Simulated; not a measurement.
# Simulated STM of V monolayer on Au(100), started antiferromagnetic

What would an STM show on V monolayer on Au(100), started antiferromagnetic at several biases?

Method: plane-wave DFT, PBE, built-in PAW, in the first sound run; inputs show where later runs differ.

### 1. Set-up

The cell holds 10 atoms: 8 Au and 2 V. Its edges and angles: a = 4.080 Å, b = 4.080 Å, c = 25.160 Å, α = 90.0°, β = 90.0°, γ = 90.0°. Vacuum lies along c.

Structure file:

```cif
data_structure
_symmetry_space_group_name_H-M 'P 1'
_symmetry_Int_Tables_number 1
_cell_length_a 4.0800
_cell_length_b 4.0800
_cell_length_c 25.1600
_cell_angle_alpha 90.000
_cell_angle_beta 90.000
_cell_angle_gamma 90.000
_cell_volume 418.82
loop_
_atom_site_label
_atom_site_type_symbol
_atom_site_fract_x
_atom_site_fract_y
_atom_site_fract_z
_atom_site_occupancy
Au1 Au 0.00000 0.00000 0.33784 1
Au2 Au 0.50000 0.50000 0.33784 1
Au3 Au 0.00000 0.50000 0.41892 1
Au4 Au 0.50000 0.00000 0.41892 1
Au5 Au 0.00000 0.00000 0.50000 1
Au6 Au 0.50000 0.50000 0.50000 1
Au7 Au 0.00000 0.50000 0.58108 1
Au8 Au 0.50000 0.00000 0.58108 1
V9 V 0.00000 0.00000 0.66216 1
V10 V 0.50000 0.50000 0.66216 1
```

### 2. Relaxation

The structure is relaxed first, because levels and dipoles at a surface follow the positions of the outer atoms.

Contents of input.yaml:

```yaml
crystal:
  lattice:
    - [4.08, 0.0, 0.0]
    - [0.0, 4.08, 0.0]
    - [0.0, 0.0, 25.16]
  atoms:
    - { symbol: Au, position: [0.0, 0.0, 0.3378378378] }
    - { symbol: Au, position: [0.5, 0.5, 0.3378378378] }
    - { symbol: Au, position: [0.0, 0.5, 0.4189189189] }
    - { symbol: Au, position: [0.5, 0.0, 0.4189189189] }
    - { symbol: Au, position: [0.0, 0.0, 0.5] }
    - { symbol: Au, position: [0.5, 0.5, 0.5] }
    - { symbol: Au, position: [0.0, 0.5, 0.5810810811] }
    - { symbol: Au, position: [0.5, 0.0, 0.5810810811] }
    - { symbol: V, position: [0.0, 0.0, 0.6621621622], spin: 3.0 }
    - { symbol: V, position: [0.5, 0.5, 0.6621621622], spin: -3.0 }
magnetization:
  spin_polarized: true
kpoints:
  mp_grid: { grid: [7, 7, 1] }
hamiltonian:
  xc: pbe
scf:
  occupations: { method: fermi_dirac, width: 0.1 }
  convergence: { dr2_threshold: 1.0e-08 }
efield:
  axis: 3
  dipole_correction: true
  ramp_position: 0.97
  ramp_width: 0.06
relax:
  f_tol: 0.015
  max_steps: 90
  constraints: [{ sites: [0, 1, 2, 3] }]
output:
  write_potential: true
  write_density: true
  volumetric_format: npy
```

The run is started by

```sh
dft run input.yaml --threads 4 --pin off --max-ram 6144MiB --backend cpu --events-out ev --progress --plain --runs-dir out
```

Numbers of over 12 decimals in the logs are rounded to 6 here.

Log:

```text
Engine: dft, aarch64-unknown-linux-gnu
Pseudopotentials: kind: paw
Pseudopotential: Au, paw, valence charge 19, recommended cutoff 420 eV (normal), Au.paw
Pseudopotential: V, paw, valence charge 13, recommended cutoff 420 eV (normal), V.paw
Functional definition: PBE
  parameter kappa = 0.804
  parameter beta = 0.066725
  exchange = pbe_x(kappa = kappa, mu = beta*pi^2/3)
  correlation = pbe_c(beta = beta)
Crystal: 10 atoms, lattice volume = 418.823 Å³
Basis set: ecut = 420 eV, 8173 PW (Γ), exchange–correlation on 60×60×360 points (8 copies of the dense FFT grid, shifted against one another)
Bands: 111, of which v1, the nominal top of the filled ones, is band 89 counted from 1 (88 counted from 0)
Symmetry: 8 space group operations
k-points: 10 of 49
Non-local potential: Au, projectors of the file, l = 0: 3, l = 1: 2, l = 2: 2, l = 3: 1
Non-local potential: V, projectors of the file, l = 0: 3, l = 1: 2, l = 2: 3, l = 3: 1
PAW form: soft (Blöchl's): semilocal exchange-correlation on the pseudo side does not see the compensation charge
PAW one-centre angular grid: Au, 590 points (default); XC on 64 Gauss nodes
PAW one-centre angular grid: V, 590 points (default); XC on 64 Gauss nodes
Initial density: superposition of atomic densities (neutral atoms: chi_scale 0, normalization atom)
Starting moments: Σ|m| = 6 μB on 2 of 10 sites
Initial wavefunctions: pseudopotential atomic-orbital guess
Functional: x = pbe(κ = 0.804, μ = 0.219515), c = pbe(β = 0.066725)
SCF iter   1: F=—  HF=-111017.896597 eV  |F-HF|=—  |Δ(HF+E_count)|=         —  Δρ=2.84e-2 (↑2.84e-2 ↓2.84e-2)  dr2=6.61e1  dr2_m=8.55e-2  M=0.000 μB ∫|m|=5.712 μB  β_m=0.30  ethr=3.10e-3  p=-0.000 e·Å  D=-1.25e-6 V/Å  ΔV_dip=0.00 eV  dr2_dipole=1.78e1  V_vac-E_F(+/−)=4.86/4.86 eV  ⟨swp⟩=6.4  Hψ=8849  notcnv=0  defer=52
Mixer restart at iter 1: flushing history
efield: sawtooth ramp at fractional position 0.9700 (set: `efield.ramp_position`, or a place that a band, a saddle search or an elastic batch's reference lends), width 0.0600; the density the first Hamiltonian is built on has a dipole p = -0.000 e·Å; the dipole correction subtracts the counter field D = -1.25e-6 V/Å, which shifts the + side's vacuum level by +0.00 eV against the − side's; the planar-averaged density in the ramp window peaks in size at 1.4e-5 e/Å³
preconditioner: auto → LDOS  [metal: Δε(μ)=0.037 eV  Ē_g=7.112 eV  σ=0.100 eV  W_gap=0.09  n_scr=106 (ndim 8)  ℏωp=18.0 eV  f_vac=0.537  D(μ)=7.75/eV (n_scr^D=42)]
spin=Collinear: LDOS preconditioning applied to the charge; magnetization (m = ρ↑ − ρ↓) channel mixes plain (no charge-response kernel on spin).
SCF iter   2: F=—  HF=-111015.347148 eV  |F-HF|=—  |Δ(HF+E_count)|=    2.55e0  Δρ=1.59e-2 (↑1.59e-2 ↓1.59e-2)  dr2=2.46e1  dr2_m=6.30e-2  M=-0.000 μB ∫|m|=5.631 μB  β_m=0.45  ethr=3.10e-3  p=0.014 e·Å  D=6.03e-3 V/Å  ΔV_dip=-0.15 eV  dr2_dipole=7.02e0  V_vac-E_F(+/−)=4.77/4.92 eV  ⟨swp⟩=2.3  Hψ=3774  notcnv=0  defer=126
density mixer auto → msr1: a metal under ldos (density of states about μ 1.21 of a free-electron gas's, 106 screened modes)
SCF iter   3: F=—  HF=-111015.098923 eV  |F-HF|=—  |Δ(HF+E_count)|=   2.48e-1  Δρ=5.01e-3 (↑4.99e-3 ↓5.01e-3)  dr2=7.43e-1  dr2_m=5.70e-2  M=-0.001 μB ∫|m|=5.374 μB  β_m=0.51  ethr=3.10e-3  p=0.030 e·Å  D=1.30e-2 V/Å  ΔV_dip=-0.33 eV  dr2_dipole=1.77e-1  V_vac-E_F(+/−)=4.63/4.95 eV  ⟨swp⟩=2.6  Hψ=3427  notcnv=0  defer=126
SCF iter   4: F=—  HF=-111015.259104 eV  |F-HF|=—  |Δ(HF+E_count)|=   1.60e-1  Δρ=2.72e-3 (↑2.72e-3 ↓2.72e-3)  dr2=4.31e-2  dr2_m=2.50e-2  M=-0.001 μB ∫|m|=5.221 μB  β_m=0.75  ethr=4.17e-4  p=0.040 e·Å  D=1.73e-2 V/Å  ΔV_dip=-0.44 eV  dr2_dipole=2.50e-2  V_vac-E_F(+/−)=4.57/5.01 eV  ⟨swp⟩=2.0  Hψ=2969  notcnv=0  defer=144
SCF iter   5: F=—  HF=-111015.301581 eV  |F-HF|=—  |Δ(HF+E_count)|=         —  Δρ=2.94e-3 (↑2.93e-3 ↓2.94e-3)  dr2=3.57e-2  dr2_m=2.77e-2  M=-0.001 μB ∫|m|=4.944 μB  β_m=0.75  ethr=2.42e-5  p=0.055 e·Å  D=2.36e-2 V/Å  ΔV_dip=-0.59 eV  dr2_dipole=2.41e-3  V_vac-E_F(+/−)=4.46/5.05 eV  ⟨swp⟩=2.0  Hψ=3471  notcnv=0  defer=144
SCF iter   6: F=—  HF=-111015.293354 eV  |F-HF|=—  |Δ(HF+E_count)|=   8.23e-3  Δρ=9.04e-4 (↑9.04e-4 ↓8.77e-4)  dr2=1.14e-2  dr2_m=1.87e-3  M=0.000 μB ∫|m|=5.005 μB  β_m=0.66  ethr=2.01e-5  p=0.062 e·Å  D=2.66e-2 V/Å  ΔV_dip=-0.67 eV  dr2_dipole=4.71e-3  V_vac-E_F(+/−)=4.41/5.08 eV  ⟨swp⟩=2.1  Hψ=4052  notcnv=0  defer=144
SCF iter   7: F=—  HF=-111015.291813 eV  |F-HF|=—  |Δ(HF+E_count)|=   1.54e-3  Δρ=2.76e-4 (↑2.76e-4 ↓2.75e-4)  dr2=3.04e-3  dr2_m=1.91e-4  M=-0.000 μB ∫|m|=4.988 μB  β_m=0.61  ethr=6.39e-6  p=0.061 e·Å  D=2.64e-2 V/Å  ΔV_dip=-0.66 eV  dr2_dipole=1.34e-3  V_vac-E_F(+/−)=4.42/5.08 eV  ⟨swp⟩=2.2  Hψ=3347  notcnv=0  defer=144
SCF iter   8: F=—  HF=-111015.291696 eV  |F-HF|=—  |Δ(HF+E_count)|=   1.17e-4  Δρ=5.63e-5 (↑5.63e-5 ↓5.44e-5)  dr2=7.56e-5  dr2_m=2.96e-6  M=-0.000 μB ∫|m|=4.978 μB  β_m=0.62  ethr=1.71e-6  p=0.061 e·Å  D=2.63e-2 V/Å  ΔV_dip=-0.66 eV  dr2_dipole=1.10e-5  V_vac-E_F(+/−)=4.42/5.08 eV  ⟨swp⟩=1.8  Hψ=2641  notcnv=0  defer=144
SCF iter   9: F=—  HF=-111015.291750 eV  |F-HF|=—  |Δ(HF+E_count)|=   5.35e-5  Δρ=5.57e-5 (↑5.56e-5 ↓5.57e-5)  dr2=1.27e-5  dr2_m=1.03e-5  M=-0.000 μB ∫|m|=4.973 μB  β_m=0.64  ethr=4.24e-8  p=0.061 e·Å  D=2.64e-2 V/Å  ΔV_dip=-0.66 eV  dr2_dipole=5.13e-7  V_vac-E_F(+/−)=4.42/5.08 eV  ⟨swp⟩=2.6  Hψ=3706  notcnv=0  defer=144
SCF iter  10: F=—  HF=-111015.291757 eV  |F-HF|=—  |Δ(HF+E_count)|=   7.01e-6  Δρ=1.98e-5 (↑1.98e-5 ↓1.98e-5)  dr2=2.57e-6  dr2_m=1.26e-6  M=-0.000 μB ∫|m|=4.971 μB  β_m=0.70  ethr=7.13e-9  p=0.061 e·Å  D=2.65e-2 V/Å  ΔV_dip=-0.67 eV  dr2_dipole=6.20e-7  V_vac-E_F(+/−)=4.41/5.08 eV  ⟨swp⟩=2.1  Hψ=3378  notcnv=0  defer=144
SCF iter  11: F=—  HF=-111015.291758 eV  |F-HF|=—  |Δ(HF+E_count)|=   1.23e-6  Δρ=5.13e-6 (↑5.13e-6 ↓4.90e-6)  dr2=5.28e-7  dr2_m=5.02e-8  M=-0.000 μB ∫|m|=4.971 μB  β_m=0.69  ethr=1.45e-9  p=0.061 e·Å  D=2.65e-2 V/Å  ΔV_dip=-0.67 eV  dr2_dipole=3.65e-8  V_vac-E_F(+/−)=4.41/5.08 eV  ⟨swp⟩=2.8  Hψ=3843  notcnv=0  defer=144
SCF iter  12: F=—  HF=-111015.291758 eV  |F-HF|=—  |Δ(HF+E_count)|=   1.60e-7  Δρ=2.35e-6 (↑2.19e-6 ↓2.35e-6)  dr2=8.44e-8  dr2_m=1.03e-8  M=-0.000 μB ∫|m|=4.970 μB  β_m=0.63  ethr=2.96e-10  p=0.061 e·Å  D=2.65e-2 V/Å  ΔV_dip=-0.67 eV  dr2_dipole=4.80e-10  V_vac-E_F(+/−)=4.41/5.08 eV  ⟨swp⟩=2.1  Hψ=3202  notcnv=0  defer=144
[...]
SCF iter   6: F=—  HF=-111015.523319 eV  |F-HF|=—  |Δ(HF+E_count)|=   5.53e-5  Δρ=4.95e-5 (↑4.92e-5 ↓4.95e-5)  dr2=2.44e-5  dr2_m=8.00e-6  M=0.000 μB ∫|m|=4.772 μB  β_m=0.78  ethr=2.08e-7  p=0.056 e·Å  D=2.42e-2 V/Å  ΔV_dip=-0.61 eV  dr2_dipole=1.10e-5  V_vac-E_F(+/−)=4.45/5.06 eV  ⟨swp⟩=2.1  Hψ=3340  notcnv=0  defer=104
SCF iter   7: F=—  HF=-111015.523332 eV  |F-HF|=—  |Δ(HF+E_count)|=   1.27e-5  Δρ=2.96e-5 (↑2.94e-5 ↓2.96e-5)  dr2=6.10e-6  dr2_m=2.53e-6  M=0.000 μB ∫|m|=4.775 μB  β_m=0.88  ethr=1.37e-8  p=0.057 e·Å  D=2.45e-2 V/Å  ΔV_dip=-0.62 eV  dr2_dipole=1.26e-6  V_vac-E_F(+/−)=4.45/5.06 eV  ⟨swp⟩=2.3  Hψ=3388  notcnv=0  defer=104
SCF iter   8: F=—  HF=-111015.523334 eV  |F-HF|=—  |Δ(HF+E_count)|=   2.40e-6  Δρ=1.21e-5 (↑1.19e-5 ↓1.21e-5)  dr2=4.98e-6  dr2_m=1.81e-7  M=0.000 μB ∫|m|=4.775 μB  β_m=0.78  ethr=3.43e-9  p=0.057 e·Å  D=2.47e-2 V/Å  ΔV_dip=-0.62 eV  dr2_dipole=1.73e-6  V_vac-E_F(+/−)=4.44/5.06 eV  ⟨swp⟩=2.7  Hψ=3932  notcnv=0  defer=104
SCF iter   9: F=—  HF=-111015.523334 eV  |F-HF|=—  |Δ(HF+E_count)|=   1.76e-7  Δρ=7.80e-6 (↑7.80e-6 ↓7.79e-6)  dr2=1.20e-6  dr2_m=1.45e-7  M=0.000 μB ∫|m|=4.775 μB  β_m=0.89  ethr=2.80e-9  p=0.057 e·Å  D=2.47e-2 V/Å  ΔV_dip=-0.62 eV  dr2_dipole=5.45e-7  V_vac-E_F(+/−)=4.44/5.06 eV  ⟨swp⟩=2.0  Hψ=3158  notcnv=0  defer=104
SCF iter  10: F=—  HF=-111015.523334 eV  |F-HF|=—  |Δ(HF+E_count)|=   1.80e-7  Δρ=4.66e-6 (↑4.52e-6 ↓4.66e-6)  dr2=2.62e-7  dr2_m=2.74e-8  M=0.000 μB ∫|m|=4.775 μB  β_m=0.85  ethr=6.76e-10  p=0.057 e·Å  D=2.46e-2 V/Å  ΔV_dip=-0.62 eV  dr2_dipole=4.62e-9  V_vac-E_F(+/−)=4.44/5.06 eV  ⟨swp⟩=2.0  Hψ=3280  notcnv=0  defer=104
SCF iter  11: F=—  HF=-111015.523334 eV  |F-HF|=—  |Δ(HF+E_count)|=   6.60e-8  Δρ=1.60e-6 (↑1.60e-6 ↓1.37e-6)  dr2=4.88e-8  dr2_m=7.96e-10  M=0.000 μB ∫|m|=4.775 μB  β_m=0.73  ethr=1.47e-10  p=0.057 e·Å  D=2.46e-2 V/Å  ΔV_dip=-0.62 eV  dr2_dipole=7.41e-10  V_vac-E_F(+/−)=4.44/5.06 eV  ⟨swp⟩=2.1  Hψ=3895  notcnv=0  defer=104
SCF iter  12: F=—  HF=-111015.523334 eV  |F-HF|=—  |Δ(HF+E_count)|=   2.72e-9  Δρ=1.22e-6 (↑1.22e-6 ↓1.12e-6)  dr2=1.40e-8  dr2_m=3.95e-9  M=0.000 μB ∫|m|=4.775 μB  β_m=0.66  ethr=2.74e-11  p=0.057 e·Å  D=2.46e-2 V/Å  ΔV_dip=-0.62 eV  dr2_dipole=6.34e-10  V_vac-E_F(+/−)=4.44/5.06 eV  ⟨swp⟩=2.4  Hψ=3997  notcnv=0  defer=104
SCF iter  13: F=—  HF=-111015.523334 eV  |F-HF|=—  |Δ(HF+E_count)|=   2.79e-9  Δρ=5.25e-7 (↑5.25e-7 ↓5.12e-7)  dr2=1.81e-9  dr2_m=8.91e-10  M=0.000 μB ∫|m|=4.775 μB  β_m=0.83  ethr=7.88e-12  p=0.057 e·Å  D=2.46e-2 V/Å  ΔV_dip=-0.62 eV  dr2_dipole=8.80e-11  V_vac-E_F(+/−)=4.44/5.06 eV  ⟨swp⟩=2.1  Hψ=3277  notcnv=0  defer=104
SCF iter  14: F=-111015.523334 eV  HF=-111015.523334 eV  |F-HF|=2.62e-10  |Δ(HF+E_count)|=  8.59e-10  Δρ=2.30e-7 (↑2.12e-7 ↓2.30e-7)  dr2=1.33e-9  dr2_m=5.39e-11  M=0.000 μB ∫|m|=4.775 μB  ethr=1.02e-12  p=0.057 e·Å  D=2.46e-2 V/Å  ΔV_dip=-0.62 eV  dr2_dipole=3.26e-12  V_vac-E_F(+/−)=4.44/5.06 eV  ⟨swp⟩=5.8  Hψ=12809  notcnv=0
SCF 3 converged in 14 iterations: F = -111015.523334 eV  dr2 = 1.33e-9
relax step   3: F+E_penalty+E_count = -111015.52333403 eV  Δ(F+E_penalty+E_count) = -3.094e-2 eV  max|allowed force component| = 1.165e-2 eV/Å  Δτ_max = 0.1199 Å  (14 SCF iters, accepted)
NSCF: frozen V_eff on 10 k-points
the band table was solved once a step of the walk had ended and its energy, with any forces and stress, was formed, with the checks that follow a solve (11170 applications of the Hamiltonian). They found nothing against the state; the energy, forces and stress were not computed again (output.eigenvalues in the input reference)
WARN: The output density's exchange-correlation potential varies sharply where the density is thin. Do not read a vacuum level from v_tot or v_xc, or from such a field of the output density. On a cell that repeats whose density bears no net charge and no dipole along the vacuum's axis use v_es (v_loc + v_h of the components); under efield.dipole_correction with no amplitude use v_es + v_field, which holds any externa [...]
SCF converged after 14 iterations
Magnetization: 0.0000 μB (89.0000 up, 89.0000 down)
Absolute magnetization: 4.7873 μB (∫|ρ↑−ρ↓|, with the PAW one-centre terms)
Spin contamination: 1.9115 ħ² per cell (⟨S²⟩ above its minimum at these occupations)
Per-site moments (μB) at R_I (Å): [(-0.0077601, 1.190061), (0.00776011, 1.190061), (-2.177757423148567e-9, 1.190061), (-2.1777571381491625e-9, 1.190061), (-0.019902, 1.190061), (0.019902, 1.190061), (-7.625807959238163e-8, 1.140096), (-7.625807978184335e-8, 1.140096), (2.074858, 1.140096), (-2.074856, 1.140096)]
Free energy (F): -111015.523334 eV
Harris-Foulkes:  -111015.523334 eV  (|F-HF|=2.62e-10)
Internal energy: -111015.234186 eV  (E = F + TS)
E sigma→0 (E₀):  -111015.378760 eV
Entropy (-TS):   -0.289148 eV (-28.915 meV/atom)
Fermi energy:    4.977952 eV
Dipole field:    D = 0.024637 V/Å  (p = 0.057023 e·Å, saw-weighted, corrected)
Work function:   Φ+ = 4.4434 eV   Φ− = 5.0632 eV
Levels:          The Fermi level and band energies are counted from a zero that moves with the ramp; work functions are not
--- Per-component energies (eV) ---
  E_band       = -4596.210347
  E_kinetic    = 5499.007534
  E_local      = -281319.565580  (includes V_loc(G=0)·N_el)
  E_nonlocal   = 509.738783
  E_hartree    = 138265.129444
  E_xc         = -2077.135253
  E_vxc        = -2521.701071  (∫ρ·V_xc dr)
  E_paw        = -79883.409234  (= ΣΔE_a)
  E_vpaw       = -3294.780851  (= ΣTr[D̂ρ^β])
  E_aug_tail   = 0.012094  (compensation charges beyond the density's cutoff)
  E_efield     = 0.000702  (sawtooth field / dipole correction)
  E_vefield    = 0.819379  (∫n·V_field dr)
  E_ewald      = 107990.987324
  E_smearing   = -0.289148  (= −TS)
  E_closure    = -0.000000  (closes the sum)
  Σ components = -111015.523334   (vs F -111015.523334, Δ=0.00e0)
--- Forces (eV/Å), atoms counted from 1 ---
  atom   1  Au     0.00000000     0.00000000    -0.29203851
  atom   2  Au     0.00000000     0.00000000    -0.29203855
  atom   3  Au    -0.00000000     0.00000000     0.28470975
  atom   4  Au     0.00000000     0.00000000     0.28470975
  atom   5  Au     0.00000000     0.00000000     0.01147374
  atom   6  Au     0.00000000     0.00000000     0.01147400
  atom   7  Au     0.00000000     0.00000000    -0.01164662
  atom   8  Au     0.00000000     0.00000000    -0.01164662
  atom   9  V      0.00000000     0.00000000     0.00751712
  atom  10  V     -0.00000000     0.00000000     0.00752138
  max |Σ_I F_I| component: 3.55e-5 eV/Å
--- Band table (eV; the first three rows and the last of 20) ---
  k-point 0 ↑: bands = [... 85 lower, 4.0490, 4.8050, 4.8260, 4.8260, 4.8927, 6.2008, 6.7453, 6.7453, ... 18 higher]
  k-point 1 ↑: bands = [... 85 lower, 4.1324, 4.5145, 4.8535, 5.0038, 5.0631, 5.9209, 6.4772, 6.8742, ... 18 higher]
  k-point 2 ↑: bands = [... 85 lower, 4.0786, 4.3614, 4.6464, 4.9630, 5.1826, 5.2680, 5.8770, 6.6696, ... 18 higher]
  k-point 9 ↓: bands = [... 85 lower, 4.3206, 4.4701, 4.7869, 4.9234, 5.0670, 5.0782, 5.4011, 5.6209, ... 18 higher]
--- Relaxed structure (3 steps of the walk, 3 accepted, 0 SCFs on fresh bases) ---
  F+E_penalty+E_count = -111015.52333403 eV   max|allowed force component| = 1.165e-2 eV/Å
  atoms:
    - { symbol: Au, position: [0.0, 0.0, 0.3378378378] }
    - { symbol: Au, position: [0.5, 0.5, 0.3378378378] }
    - { symbol: Au, position: [0.0, 0.5, 0.4189189189] }
    - { symbol: Au, position: [0.5, 0.0, 0.4189189189] }
    - { symbol: Au, position: [0, 0.0, 0.503978] }
    - { symbol: Au, position: [0.5, 0.5, 0.503978] }
    - { symbol: Au, position: [0, 0.5, 0.591335] }
    - { symbol: Au, position: [0.5, 0.0, 0.591335] }
    - { symbol: V, position: [0, 0.0, 0.665452] }
    - { symbol: V, position: [0.5, 0.5, 0.665452] }
```

Elapsed: 2.6 min, on 4 threads of Arm Neoverse V1, shared host; peak memory 1.6 GiB.

Step by step:

| step | energy less that of the first step (eV) | largest force component (eV/Å) |
| --- | --- | --- |
| 1 | 0.0000 | 1.1395 |
| 2 | -0.2006 | 0.2530 |
| 3 | -0.2316 | 0.0116 |

Forces are held to the 8 operations that the run works with; a distortion that breaks them can't arise in this run.

The atoms that moved most (Å):

| atom | dx | dy | dz | length |
| --- | --- | --- | --- | --- |
| Au7 | 0.000 | 0.000 | 0.258 | 0.258 |
| Au8 | 0.000 | 0.000 | 0.258 | 0.258 |
| Au5 | 0.000 | 0.000 | 0.100 | 0.100 |
| Au6 | 0.000 | 0.000 | 0.100 | 0.100 |
| V9 | 0.000 | 0.000 | 0.083 | 0.083 |
| V10 | 0.000 | 0.000 | 0.083 | 0.083 |

Numbers from this step:

| Property | Result |
| --- | --- |
| energy at zero smearing | -111015.3788 eV |
| work function, upper face | 4.443 eV |
| work function, lower face | 5.063 eV |
| dipole along the normal | 0.05702 e·Å |
| step between the vacuum levels | -0.6199 eV |

Site moment by atom:

| atom | site moment (μB) |
| --- | --- |
| Au1 | -0.01 |
| Au2 | 0.01 |
| Au3 | 0.00 |
| Au4 | 0.00 |
| Au5 | -0.02 |
| Au6 | 0.02 |
| Au7 | 0.00 |
| Au8 | 0.00 |
| V9 | 2.07 |
| V10 | -2.07 |

The relaxation took 3 steps and lowered the energy by 0.23 eV; the largest force on the free atoms ends at 0.012 eV/Å.

The work function of the upper face is 4.44 eV.

(Part 1 of 4 ends here.)

[Logs are printed without paths, hosts, clocks, repeated set-up lines and the standing remarks that a program may print on its own settings, such as how far it seeks lower states.]

[Hosts, paths, dates, database ids (printed as entryN), source tags and the programs' standing remarks are cut or masked in the printed files.]
